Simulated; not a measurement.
# One crystal, many levels of theory: As (honeycomb bilayer), part 2 of 2

Aim: the gap of As (honeycomb bilayer) at several levels of theory on one structure, with the time that each takes.

Density functionals, hybrids and G0W0, plane waves, PAW. Known limits of the many-body steps: finite bands, screening cutoff and k mesh; no spin-orbit coupling in G0W0.

So far. Step 4 (HSE06 on the 6×6×1 mesh): Over mesh and listed points the gap is 0.838 eV, from k = (0.067, 0.067, 0.000) to k = (0.350, 0.000, 0.000). The least direct gap found is 1.748 eV, at k = Γ. On the 6×6×1 mesh alone the same run gives 1.063 eV, so that mesh misses an edge of HSE06: 1.063 − 0.838 = +0.225 eV. HSE06 against PBE: 0.838 − 0.391 = +0.447 eV, with the same mesh, files and cutoff, and both edges at the same k points. The program's warnings for this run: xc potential rough in thin density.

In doubt: masses and optical values from hybrid runs of this build are listed as unsure (step 6), which bears on the screening that GW takes from such a start.

### 6. G0W0@HSE06, 6×6×1 mesh, 264 empty bands, screening to 45 eV, PAW set soft_1 files

This step: G0W0 on HSE06, plane waves, PAW; PAW set soft_1.

Contents of input.yaml:

```yaml
crystal:
  lattice:
    - [3.614021696, 0.0, 0.0]
    - [-1.807010848, 3.1298345985, 0.0]
    - [0.0, 0.0, 34.1]
  atoms:
    - { symbol: As, position: [0.3333333333, 0.6666666667, 0.4606872782] }
    - { symbol: As, position: [0.6666666667, 0.3333333333, 0.4201710997] }
    - { symbol: As, position: [0.0, 0.0, 0.5798289003] }
    - { symbol: As, position: [0.6666666667, 0.3333333333, 0.5394617589] }
  periodic: [true, true, false]
kpoints:
  mp_grid: { grid: [6, 6, 1] }
hamiltonian:
  xc: hse06
  pseudopotentials: { kind: paw, paw: { folder: soft_1 } }
scf:
  occupations: { method: fixed }
gw:
  n_empty_bands: 264
  ecut_chi: 45
  qp_bands: [v2, c2]
  qp_kpoints: band_edges
  screening: { model: contour_deformation }
```

Command:

```
> dft run input.yaml --threads 4 --pin off --max-ram 17510MiB --backend cpu --events-out ev --progress --plain --runs-dir out
```

Numbers of over 12 decimals in the logs are rounded to 6 here.

What it wrote:

```text
[...]
Crystal: 4 atoms, lattice volume = 385.715 Å³
Basis set: ecut = 420 eV, 7433 PW (Γ)
Bands: 36, of which v1, the nominal top of the filled ones, is band 30 counted from 1 (29 counted from 0)
Symmetry: 6 space group operations
[...]
k-points: 7 of 36 (time reversal used)
[...]
1    31     -2.9580    -9.1541    -3.1524   -12.7748  0.7725    -2.4848    -2.4897  root
     1    32     -2.6186    -8.8438    -3.1339   -12.4164  0.7703    -2.1774    -2.1798  root
[...]
6    29     -8.0029   -15.6477     2.0421   -13.7097  0.7350    -7.8998    -7.8988  root
     6    30     -7.3563   -15.8480     1.7964   -14.1812  0.7416    -7.2273    -7.2268  root
     6    31     -3.4698    -7.5318    -3.0300   -10.8648  0.7731    -3.1649    -3.1668  root
     6    32     -3.0351    -7.8592    -3.1120   -11.3185  0.7706    -2.6869    -2.6878  root
[key lines of the parts left out:]
Free energy (F): -19428.918866 eV
Fermi energy:    -5.040709 eV
```

Run time: 8.2 min. Hardware: 4 threads of Arm Neoverse V1, shared host; peak memory 5 GiB.

Numbers from this step:

```yaml
bands_summed: 294
plane_waves_in_the_screening_matrix: 223
g0w0_gap_over_the_corrected_points: 1.385 eV
k_of_the_valence_top: 0, 0.1667, 0
k_of_the_conduction_bottom: 0, 0.3333, 0
starting_gap_on_the_mesh: 1.063 eV
z_at_the_valence_top: 0.7692
z_at_the_conduction_bottom: 0.7794
least_direct_g0w0_gap_over_the_corrected_points: 2.284 eV
```

Over 5 of 7 irreducible mesh points the G0W0 gap is 1.385 eV, from k = (0.000, 0.167, 0.000) to k = (0.000, 0.333, 0.000). The HSE06 gap of this run on the mesh is 1.063 eV. Other states bound it: the two that bound the G0W0 gap lie 1.090 eV apart in HSE06, so state for state the correction is 1.385 − 1.090 = +0.295 eV, while gap against gap it is 1.385 − 1.063 = +0.322 eV. G0W0@HSE06 against G0W0@PBE with 598 bands: 1.385 − 1.199 = +0.186 eV. The runs also differ in empty bands (568 and 264) and screening cutoff (eV) (75.0 and 45), so how much of this comes from the start alone is not known.

### 7. Gap and time by level

Each gap is the least one over the points named; times are wall times on shared hosts, not benchmarks. A G0W0 time includes the run's own self-consistent start. Runs with listed points see these and the mesh alone, so an edge that moves elsewhere is missed. Rows marked * are further runs, not shown as steps, whose inputs differ from the G0W0 step on the same start in the columns given; solver thresholds can differ too.

| level | mesh | files, cutoff | bands summed, screening | points | gap (eV) | valence top | conduction bottom | least direct gap (eV) | time |
| --- | --- | --- | --- | --- | --- | --- | --- | --- | --- |
| PBE | 6×6×1 | soft_1 PAW, 420 eV | - | mesh and path | 0.391 | (0.067, 0.067, 0.000) | (0.350, 0.000, 0.000) | 1.194 | 7.6 s |
| PBE+SOC | 6×6×1 | soft_1 PAW, 420 eV | - | mesh and listed points | 0.367 | (0.067, 0.067, 0.000) | (0.350, 0.000, 0.000) | 1.161 | 30 s |
| HSE06 | 6×6×1 | soft_1 PAW, 420 eV | - | mesh and listed points | 0.838 | (0.067, 0.067, 0.000) | (0.350, 0.000, 0.000) | 1.748 | 2.2 min |
| G0W0@PBE* | 6×6×1 | soft_1 PAW, 420 eV | 259, 41 eV | 5 of 7 irreducible mesh points | 1.078 | (0.000, 0.167, 0.000) | (0.000, 0.333, 0.000) | 1.928 | 1.8 min |
| G0W0@PBE | 6×6×1 | soft_1 PAW, 420 eV | 598, 75 eV | 5 of 7 irreducible mesh points | 1.199 | (0.000, 0.167, 0.000) | (0.000, 0.333, 0.000) | 1.955 | 11 min |
| G0W0@HSE06 | 6×6×1 | soft_1 PAW, 420 eV | 294, 45 eV | 5 of 7 irreducible mesh points | 1.385 | (0.000, 0.167, 0.000) | (0.000, 0.333, 0.000) | 2.284 | 8.2 min |

### 8. Summary of results

```json
{
 "PBE, over mesh and path": "0.391 eV",
 "PBE+SOC, over mesh and listed points": "0.367 eV",
 "HSE06, over mesh and listed points": "0.838 eV",
 "G0W0@PBE (598 bands, 6×6×1), over 5 of 7 irreducible mesh points": "1.199 eV",
 "G0W0@HSE06, over 5 of 7 irreducible mesh points": "1.385 eV",
 "known limits": "finite bands, screening cutoff and k mesh; no spin-orbit coupling in G0W0"
}
```

In words: The rows run from 0.367 eV (PBE+SOC) to 1.385 eV (G0W0@HSE06). They differ in bands and screening cutoff of G0W0 and the points over which the gap was sought as well as in level, so only pairs that share these are like for like. PBE+SOC against PBE: 0.367 − 0.391 = −0.024 eV, with the same mesh, set of files (read in its fully relativistic form for the spin-orbit run) and cutoff, and both edges at the same k points. The spin-orbit run sees mesh and listed points alone, so its gap is an upper bound: the coupling can move an edge off these points, the more so as this crystal has no centre of inversion, and the change over the zone, its sign included where it is small, is not known. HSE06 against PBE: 0.838 − 0.391 = +0.447 eV, with the same mesh, files and cutoff, and both edges at the same k points. G0W0@PBE (598 bands, 6×6×1) moves the gap of its own start on the mesh by 1.199 − 0.619 = +0.580 eV, between the same two levels. Over mesh and path, PBE puts the valence top at k = (0.067, 0.067, 0.000) and conduction bottom at k = (0.350, 0.000, 0.000), where no G0W0 correction was computed. The G0W0 gap over the whole zone is therefore not known from this run; at its settings it can only be equal to or under the 1.199 eV found, and no correction is carried over from another point. For the start itself the gap is 0.391 eV over mesh and path and 0.619 eV on the mesh of the G0W0 run. G0W0@HSE06 moves the gap of its own start on the mesh by 1.385 − 1.063 = +0.322 eV, with other states at the edges (they lie 1.090 eV apart at the start). Over mesh and listed points, HSE06 puts the valence top at k = (0.067, 0.067, 0.000) and conduction bottom at k = (0.350, 0.000, 0.000), where no G0W0 correction was computed. The G0W0 gap over the whole zone is therefore not known from this run; at its settings it can only be equal to or under the 1.385 eV found, and no correction is carried over from another point. For the start itself the gap is 0.838 eV over mesh and listed points and 1.063 eV on the mesh of the G0W0 run. What spin-orbit coupling does to the G0W0 levels was not computed, so no sum with the G0W0 gap is formed. For G0W0@PBE: from 259 bands and 41 eV to 598 bands and 75 eV the gap moves by 1.199 − 1.078 = +0.121 eV; bands and screening cutoff rise together, so their parts are not told apart. Two runs can't test a law of convergence, so the limit is not known. The other G0W0 rows are shown at one basis each (294 bands), so their distance from the limit is not known here. For G0W0@PBE (598 bands, 6×6×1): the program's warnings for this run: eigensolver not converged. The G0W0 runs are scalar-relativistic. No pair of G0W0 runs that differ in the mesh alone is shown (6×6×1 is a supercell whose nearest images lie 22 Å apart), so the error from the mesh is not known here. G0W0 is shown with one set of atomic data (soft_1 PAW), so the error from the files is not known here.

[Paths, hosts, dates, memory and timing lines, banners, echoed tables and standing remarks are left out of the program output.]

[Logs are printed without paths, hosts, clocks, repeated set-up lines and the standing remarks that a program may print on its own settings, such as how far it seeks lower states.]

[Runs of the session that timed out or met a known fault of the program may be left out.]

[Cells called generated may have been cut or substituted from an entry of the Crystallography Open Database or the Materials Project.]

[Hosts, paths, dates, database ids (printed as entryN), source tags and the programs' standing remarks are cut or masked in the printed files.]
